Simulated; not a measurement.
# How many bands does the GW gap of ZrS2/ZrSe2 (heterobilayer) need?

Aim: see how the G0W0 gap of ZrS2/ZrSe2 (heterobilayer) on PBE moves with empty bands and screening cutoff, and what each rung costs.

Method: G0W0 on PBE, plane waves, PAW; PAW set soft_1.

## 1. Set-up

The cell holds 6 atoms: 2 Zr, 2 S and 2 Se. Its edges and angles: a = 3.701 Å, b = 3.701 Å, c = 41.300 Å, α = 90.0°, β = 90.0°, γ = 120.0°. Regions: layer 1 (ZrS2), 3 atoms (1 Zr and 2 S); layer 2 (ZrSe2), 3 atoms (1 Zr and 2 Se). Vacuum lies along c.

The structure was relaxed with PBE-D3(BJ). The runs that relaxed it are not among those shown. The Coulomb interaction is cut off across the vacuum.

## 2. 292 empty bands, screening to 41 eV

G0W0 replaces the xc potential by the self-energy, built once from these orbitals. Only a window of levels is corrected, while the sums run over the empty bands that the input names. This step takes PAW set soft_1 files.

File input.yaml:

```yaml
crystal:
  lattice:
    - [3.7013494777, 0.0, 0.0]
    - [-1.8506747389, 3.205462676, 0.0]
    - [0.0, 0.0, 41.3]
  atoms:
    - { symbol: Zr, position: [0.0, 0.0, 0.4252441365] }
    - { symbol: S, position: [0.3333333333, 0.6666666667, 0.4598859232] }
    - { symbol: S, position: [0.6666666667, 0.3333333333, 0.3905660921] }
    - { symbol: Zr, position: [0.3333333333, 0.6666666667, 0.570327652] }
    - { symbol: Se, position: [0.0, 0.0, 0.6094339079] }
    - { symbol: Se, position: [0.6666666667, 0.3333333333, 0.5313117805] }
  periodic: [true, true, false]
kpoints:
  mp_grid: { grid: [6, 6, 1] }
hamiltonian:
  xc: pbe
  pseudopotentials: { kind: paw, paw: { folder: soft_1 } }
scf:
  occupations: { method: fixed }
gw:
  n_empty_bands: 292
  ecut_chi: 41
  qp_bands: [v2, c2]
  qp_kpoints: band_edges
  screening: { model: contour_deformation }
```

Run with:

```sh
$ dft run input.yaml --threads 8 --pin off --max-ram 17510MiB --backend cpu --events-out ev --progress --plain --runs-dir out
```

Numbers of over 12 decimals in the logs are rounded to 6 here.

The log of the run:

```text
Engine: dft, aarch64-unknown-linux-gnu
Pseudopotentials: kind: paw
Pseudopotential: Zr, paw, valence charge 12, recommended cutoff 420 eV (normal), soft_1/Zr.paw
Pseudopotential: S, paw, valence charge 6, recommended cutoff 420 eV (normal), soft_1/S.paw
Pseudopotential: Se, paw, valence charge 16, recommended cutoff 420 eV (normal), soft_1/Se.paw
Functional definition: PBE
  parameter kappa = 0.804
  parameter beta = 0.066725
  exchange = pbe_x(kappa = kappa, mu = beta*pi^2/3)
  correlation = pbe_c(beta = beta)
Crystal: 6 atoms, lattice volume = 490.005 Å³
Basis set: ecut = 420 eV, 9631 PW (Γ)
Bands: 41, of which v1, the nominal top of the filled ones, is band 34 counted from 1 (33 counted from 0)
Symmetry: 6 space group operations
Space group: P3m1 (ITA 156), of the structure as read, at distance tolerance 7.9e-5 Å
k-points: 7 of 36 (time reversal used)
Non-local potential: Zr, projectors of the file, l = 0: 3, l = 1: 2, l = 2: 2, l = 3: 1
Non-local potential: S, projectors of the file, l = 0: 2, l = 1: 2, l = 2: 1
Non-local potential: Se, projectors of the file, l = 0: 2, l = 1: 2, l = 2: 3, l = 3: 1
PAW form: soft (Blöchl's): semilocal exchange-correlation on the pseudo side does not see the compensation charge
PAW one-centre angular grid: Zr, 590 points (default); XC on 64 Gauss nodes
PAW one-centre angular grid: S, 110 points (default); XC on 64 Gauss nodes
PAW one-centre angular grid: Se, 590 points (default); XC on 64 Gauss nodes
Initial wavefunctions: pseudopotential atomic-orbital guess
Functional: x = pbe(κ = 0.804, μ = 0.219515), c = pbe(β = 0.066725)
SCF iter   1: F=—  HF=-21119.931855 eV  |F-HF|=—  |Δ(HF+E_count)|=         —  Δρ=2.40e-2  dr2=4.48e0  ethr=3.10e-3  ⟨swp⟩=6.9  Hψ=1274  notcnv=0  defer=30
preconditioner: auto → Resta (q_TF=auto, 1.963 Å⁻¹)  ε∞=2.4  [insulator: Δε(μ)=0.729 eV  Ē_g=8.028 eV  n_scr=30 (ndim 8)  ℏωp=9.5 eV  f_vac=0.691  ε∞_Penn≈2.4  vacuum switching on, ρ_ref=4.7e-3 e/Å³]
SCF iter   2: F=—  HF=-21118.733289 eV  |F-HF|=—  |Δ(HF+E_count)|=    1.20e0  Δρ=9.72e-3  dr2=6.88e-1  ethr=3.10e-3  ⟨swp⟩=4.1  Hψ=659  notcnv=0  defer=34
SCF iter   3: F=—  HF=-21118.655344 eV  |F-HF|=—  |Δ(HF+E_count)|=   7.79e-2  Δρ=5.35e-3  dr2=1.61e-1  ethr=1.01e-3  ⟨swp⟩=3.1  Hψ=444  notcnv=0  defer=33
SCF iter   4: F=—  HF=-21118.650235 eV  |F-HF|=—  |Δ(HF+E_count)|=   5.11e-3  Δρ=2.08e-3  dr2=1.99e-2  ethr=2.37e-4  ⟨swp⟩=3.1  Hψ=522  notcnv=0  defer=35
SCF iter   5: F=—  HF=-21118.653691 eV  |F-HF|=—  |Δ(HF+E_count)|=   3.46e-3  Δρ=9.45e-4  dr2=1.73e-2  ethr=2.93e-5  ⟨swp⟩=4.3  Hψ=582  notcnv=0  defer=35
SCF iter   6: F=—  HF=-21118.651254 eV  |F-HF|=—  |Δ(HF+E_count)|=   2.44e-3  Δρ=2.62e-4  dr2=7.12e-4  ethr=2.54e-5  ⟨swp⟩=3.1  Hψ=465  notcnv=0  defer=34
SCF iter   7: F=—  HF=-21118.651213 eV  |F-HF|=—  |Δ(HF+E_count)|=   4.03e-5  Δρ=1.39e-4  dr2=5.75e-4  ethr=1.05e-6  ⟨swp⟩=3.6  Hψ=530  notcnv=0  defer=35
SCF iter   8: F=—  HF=-21118.651199 eV  |F-HF|=—  |Δ(HF+E_count)|=   1.41e-5  Δρ=7.21e-5  dr2=2.96e-5  ethr=8.46e-7  ⟨swp⟩=2.7  Hψ=385  notcnv=0  defer=32
SCF iter   9: F=—  HF=-21118.651214 eV  |F-HF|=—  |Δ(HF+E_count)|=   1.42e-5  Δρ=2.31e-5  dr2=1.15e-5  ethr=4.36e-8  ⟨swp⟩=3.4  Hψ=525  notcnv=0  defer=30
SCF iter  10: F=—  HF=-21118.651215 eV  |F-HF|=—  |Δ(HF+E_count)|=   1.61e-6  Δρ=1.11e-5  dr2=3.05e-6  ethr=1.70e-8  ⟨swp⟩=2.6  Hψ=390  notcnv=0  defer=30
SCF iter  11: F=—  HF=-21118.651215 eV  |F-HF|=—  |Δ(HF+E_count)|=   6.72e-8  Δρ=4.18e-6  dr2=1.32e-7  ethr=4.49e-9  ⟨swp⟩=2.6  Hψ=374  notcnv=0  defer=28
SCF iter  12: F=-21118.651215 eV  HF=-21118.651215 eV  |F-HF|=5.96e-9  |Δ(HF+E_count)|=   1.58e-7  Δρ=1.36e-6  dr2=1.33e-8  ethr=1.47e-10  ⟨swp⟩=20.4  Hψ=1582  notcnv=0
SCF 1 converged in 12 iterations: F = -21118.651215 eV  dr2 = 1.33e-8
  greatest PAW one-centre occupation: 1.000 electrons in one spin orbital (limit 2), on the Se atom at site 5 (counted from 0), in its partial waves of l = 2
NSCF: frozen V_eff on 7 k-points
G₀W₀ screening: q 1/7
[... further progress lines ...]
SCF converged after 12 iterations
Free energy (F): -21118.651215 eV
Harris-Foulkes:  -21118.651215 eV  (|F-HF|=5.96e-9)
Internal energy: -21118.651215 eV  (E = F + TS)
E sigma→0 (E₀):  -21118.651215 eV
Fermi energy:    -5.434620 eV
--- Per-component energies (eV) ---
  E_band       = -2008.572281
  E_kinetic    = 1064.899811
  E_local      = -243910.412028  (includes V_loc(G=0)·N_el)
  E_nonlocal   = -494.736975
  E_hartree    = 121314.118561
  E_xc         = -659.477271
  E_vxc        = -714.207610  (∫ρ·V_xc dr)
  E_paw        = -11403.569214  (= ΣΔE_a)
  E_vpaw       = -582.346144  (= ΣTr[D̂ρ^β])
  E_aug_tail   = -0.000797  (compensation charges beyond the density's cutoff)
  E_ewald      = 112970.526698
  E_smearing   = -0.000000  (= −TS)
  E_closure    = 0.000000  (closes the sum)
  Σ components = -21118.651215   (vs F -21118.651215, Δ=0.00e0)
--- Band table (eV; the first three rows and the last of 7) ---
  k-point 0: bands = [... 30 lower, -6.4974, -6.4100, -5.4346, -5.4346, -4.7780, -4.7780, -4.3784, -4.3784, ... 3 higher]
  k-point 1: bands = [... 30 lower, -7.0495, -6.8328, -6.2137, -6.1460, -4.7321, -4.4952, -4.0658, -3.5923, ... 3 higher]
  k-point 2: bands = [... 30 lower, -7.4449, -7.1626, -6.7995, -6.5322, -5.0618, -5.0086, -3.3529, -3.0400, ... 3 higher]
  k-point 6: bands = [... 30 lower, -7.9532, -7.7713, -7.7697, -7.4753, -4.1330, -3.4872, -3.3058, -3.2713, ... 3 higher]
--- G₀W₀: contour deformation, 8 samples at zero and on the imaginary axis and 2 off it, 36 q-points, 292 empty bands' worth ---
  eigenvalues of the whole cell's RPA ε∞ on this k-mesh (on a slab, of 1 + 4πα/V) = 1.2372, 6.7782, 6.7782; static W/v taken at q = 0 is 0.317913
  bands read: the sum over 326 bands ends inside a degenerate multiplet in 1 slot, whose members it reads at an even weight; the widest, k=0: bands 326 to 327 (counted from 1) at 1/2 each
  gw.qp_kpoints: band_edges: 4 of 7 stored k-points solved, in 1 pass; an edge of the gap read off the rows below is read off those points alone
    valence top: of the k-points left out ik 4 came nearest to being solved in a further pass, in band 34 (counted from 1, as in the quasiparticle table): it holds the edge there only if its correction is more favourable than any solved in that band by at least 1.021 eV; those differ by 0.132 eV
    conduction bottom: of the k-points left out ik 5 came nearest to being solved in a further pass, in band 35 (counted from 1, as in the quasiparticle table): it holds the edge there only if its correction is more favourable than any solved in that band by at least 0.723 eV; those differ by 0.245 eV
    ik  band        ε_KS         Σx   Σc(E_QP)       V_xc       Z   E_QP_lin       E_QP  E_QP is
     0    33     -5.4346   -17.4794     1.7138   -15.7812  0.7173    -5.4190    -5.4190  root
     0    34     -5.4346   -17.4794     1.7138   -15.7812  0.7173    -5.4190    -5.4190  root
     0    35     -4.7780   -10.3473    -4.6654   -15.8807  0.7038    -3.8403    -3.9101  root
     0    36     -4.7780   -10.3473    -4.6654   -15.8807  0.7038    -3.8403    -3.9101  root
     1    33     -6.2137   -17.1555     2.0777   -15.0046  0.7052    -6.2872    -6.2869  root
     1    34     -6.1460   -16.8066     1.4935   -15.3214  0.7074    -6.1377    -6.1377  root
     1    35     -4.7321   -10.2237    -4.3997   -15.4311  0.7041    -3.8678    -3.9245  root
     1    36     -4.4952   -10.3908    -4.3315   -15.4276  0.6991    -3.7517    -3.7899  root
     2    33     -6.7995   -17.3001     2.3372   -14.8524  0.6909    -6.9106    -6.9100  root
     2    34     -6.5322   -17.2070     2.0050   -15.1197  0.7018    -6.6148    -6.6145  root
     2    35     -5.0618    -9.9327    -4.0710   -14.7113  0.7083    -4.3170    -4.3543  root
     2    36     -5.0086   -10.1482    -4.0104   -14.8376  0.7065    -4.2967    -4.3296  root
     3    33     -7.0781   -17.2251     2.4621   -14.5970  0.6888    -7.2458    -7.2440  root
     3    34     -6.5067   -17.4553     2.2170   -15.1220  0.7035    -6.6236    -6.6230  root
     3    35     -5.2403   -10.2336    -3.7768   -14.6337  0.7092    -4.5919    -4.6170  root
     3    36     -5.2042   -10.1163    -3.9594   -14.8054  0.7078    -4.4342    -4.4745  root
```

Elapsed: 2.1 min, on 8 threads of Arm Neoverse V1, shared host; peak memory 6.1 GiB; 16 min of CPU time.

The column dr2 measures how far the density is from self-consistency, as an energy; F and HF (Harris–Foulkes) agree once it is small.

Numbers from this step:

| Quantity | Value |
| --- | --- |
| bands summed | 326 |
| plane waves in the screening matrix | 253 |
| q-points in the mesh | 36 |
| G0W0 gap on the mesh | 0.8020 eV |
| k of the valence top | 0, 0, 0 |
| k of the conduction bottom | 0, -0.5, 0 |
| starting gap on the mesh | 0.1943 eV |
| Z at the valence top | 0.7173 |
| Z at the conduction bottom | 0.7092 |
| least direct G0W0 gap on the computed points | 1.509 eV |

The gap on the mesh goes from 0.19 eV to 0.80 eV, a correction of +0.61 eV. Between the two edge states, bare exchange in place of the xc potential would open the gap by 6.10 eV, and correlation takes back 5.49 eV.

## 3. 722 empty bands, screening to 75 eV

Another rung: the empty bands reach about as high as the screening cutoff, so the two stay in balance.

Edit input.yaml of step 2 so:

```diff
@@ -20,5 +20,6 @@
   occupations: { method: fixed }
+  convergence: { dr2_threshold: 1.0e-10 }
 gw:
-  n_empty_bands: 292
-  ecut_chi: 41
+  n_empty_bands: 722
+  ecut_chi: 75.0
   qp_bands: [v2, c2]
```

The log of the run:

```text
[...]
Crystal: 6 atoms, lattice volume = 490.005 Å³
Basis set: ecut = 420 eV, 9631 PW (Γ)
Bands: 41, of which v1, the nominal top of the filled ones, is band 34 counted from 1 (33 counted from 0)
[... 1 set-up line as in the run before ...]
[...]
k-points: 7 of 36 (time reversal used)
[...]
SCF iter   1: F=—  HF=-21119.931855 eV  |F-HF|=—  |Δ(HF+E_count)|=         —  Δρ=2.40e-2  dr2=4.48e0  ethr=3.10e-3  ⟨swp⟩=6.9  Hψ=1274  notcnv=0  defer=30
[...]
SCF iter  15: F=-21118.651215 eV  HF=-21118.651215 eV  |F-HF|=2.58e-10  |Δ(HF+E_count)|=  1.13e-10  Δρ=7.71e-8  dr2=4.61e-11  ethr=1.00e-12  ⟨swp⟩=21.4  Hψ=1519  notcnv=0
SCF 1 converged in 15 iterations: F = -21118.651215 eV  dr2 = 4.61e-11
[...]
NSCF: frozen V_eff on 7 k-points
G₀W₀ screening: q 1/7
[... further progress lines ...]
SCF converged after 15 iterations
Free energy (F): -21118.651215 eV
[...]
Internal energy: -21118.651215 eV  (E = F + TS)
E sigma→0 (E₀):  -21118.651215 eV
Fermi energy:    -5.434580 eV
[...]
--- Band table (eV; the first three rows and the last of 7) ---
  k-point 0: bands = [... 30 lower, -6.4974, -6.4099, -5.4346, -5.4346, -4.7780, -4.7780, -4.3783, -4.3783, ... 3 higher]
  k-point 1: bands = [... 30 lower, -7.0494, -6.8328, -6.2137, -6.1460, -4.7321, -4.4952, -4.0658, -3.5923, ... 3 higher]
  k-point 2: bands = [... 30 lower, -7.4449, -7.1626, -6.7995, -6.5321, -5.0618, -5.0086, -3.3529, -3.0400, ... 3 higher]
  k-point 6: bands = [... 30 lower, -7.9532, -7.7713, -7.7696, -7.4753, -4.1330, -3.4872, -3.3058, -3.2713, ... 3 higher]
[...]
0    33     -5.4346   -17.4793     1.4086   -15.7812  0.7101    -5.7282    -5.7240  root
     0    34     -5.4346   -17.4793     1.4086   -15.7812  0.7101    -5.7282    -5.7240  root
     0    35     -4.7780   -10.3474    -4.8896   -15.8807  0.6986    -4.1028    -4.1343  root
     0    36     -4.7780   -10.3474    -4.8896   -15.8807  0.6986    -4.1028    -4.1343  root
     1    33     -6.2137   -17.1555     1.8125   -15.0046  0.6981    -6.5586    -6.5520  root
     1    34     -6.1460   -16.8066     1.2191   -15.3214  0.7010    -6.4160    -6.4121  root
     1    35     -4.7321   -10.2238    -4.6213   -15.4311  0.6987    -4.1212    -4.1461  root
     1    36     -4.4952   -10.3908    -4.5594   -15.4276  0.6940    -4.0028    -4.0178  root
[...]
3    33     -7.0781   -17.2251     2.2255   -14.5970  0.6822    -7.4921    -7.4807  root
     3    34     -6.5067   -17.4552     1.9516   -15.1220  0.6971    -6.8973    -6.8883  root
     3    35     -5.2403   -10.2336    -3.9904   -14.6337  0.7043    -4.8215    -4.8306  root
     3    36     -5.2042   -10.1163    -4.1702   -14.8055  0.7026    -4.6683    -4.6853  root
```

The job ended after 14 min (8 threads; peak memory 14 GiB; 1.7 h of CPU time).

Numbers from this step:

```
bands summed                                 : 756
plane waves in the screening matrix          : 761
q-points in the mesh                         : 36
G0W0 gap on the mesh                         : 0.8935 eV
k of the valence top                         : 0, 0, 0
k of the conduction bottom                   : 0, -0.5, 0
starting gap on the mesh                     : 0.1943 eV
Z at the valence top                         : 0.7101
Z at the conduction bottom                   : 0.7043
least direct G0W0 gap on the computed points : 1.590 eV
```

Against the run with 6×6×1 mesh, 292 empty bands, screening to 41 eV, PAW set soft_1 files, the gap moves by +0.09 eV.

## 4. Convergence and cost

Times are wall times on 8 threads of Arm Neoverse V1, shared host, good to a factor of about two.

| mesh | files | frequency | bands summed | cutoff (eV) | start (eV) | G0W0 (eV) | time | host memory (GiB) |
| --- | --- | --- | --- | --- | --- | --- | --- | --- |
| 6×6×1 | PAW set soft_1 | contour deformation | 326 | 41 | 0.194 | 0.802 | 2.1 min | 6.1 |
| 6×6×1 | PAW set soft_1 | contour deformation | 756 | 75 | 0.194 | 0.893 | 14 min | 14 |

The parts of the quasiparticle energy at the two band edges (eV; QP = start + Σx + Σc − Vxc):

```
      run               edge  start      Σx     Σc     Vxc     Z     QP
326 bands        valence top  -5.43  -17.48   1.71  -15.78  0.72  -5.42
326 bands  conduction bottom  -5.24  -10.23  -3.78  -14.63  0.71  -4.62
756 bands        valence top  -5.43  -17.48   1.41  -15.78  0.71  -5.72
756 bands  conduction bottom  -5.24  -10.23  -3.99  -14.63  0.70  -4.83
```

## 5. Results

| Item | Value |
| --- | --- |
| 326 bands, 41 eV | 0.802 eV |
| 756 bands, 75 eV | 0.893 eV |
| estimated limit in bands and cutoff | 0.96 eV |
| mesh and start | 6×6×1, PBE |

What this shows: A line in one over the bands through the two rungs gives 0.96 eV, +0.07 eV from the top rung; with two points alone it is an unchecked estimate. The rungs stand 0.16 eV (326 bands) and 0.07 eV (756 bands) from it. From 326 to 756 bands the gap moves by +0.09 eV while the time grows 6.5-fold. Σc changes by −0.31 eV at the valence top and −0.21 eV at the conduction bottom, so the levels themselves move more than the gap between them. The mesh in the plane is coarse for a sheet; gap and any exciton binding can still move on denser ones. The many-body steps are scalar-relativistic: spin-orbit coupling is not in them.

[Paths, hosts, dates, memory and timing lines, banners, echoed tables and standing remarks are left out of the program output.]

[Logs are printed without paths, hosts, clocks, repeated set-up lines and the standing remarks that a program may print on its own settings, such as how far it seeks lower states.]

[Runs of the session that timed out or met a known fault of the program may be left out.]

[Cells called generated may have been cut or substituted from an entry of the Crystallography Open Database or the Materials Project.]

[Hosts, paths, dates, database ids (printed as entryN), source tags and the programs' standing remarks are cut or masked in the printed files.]
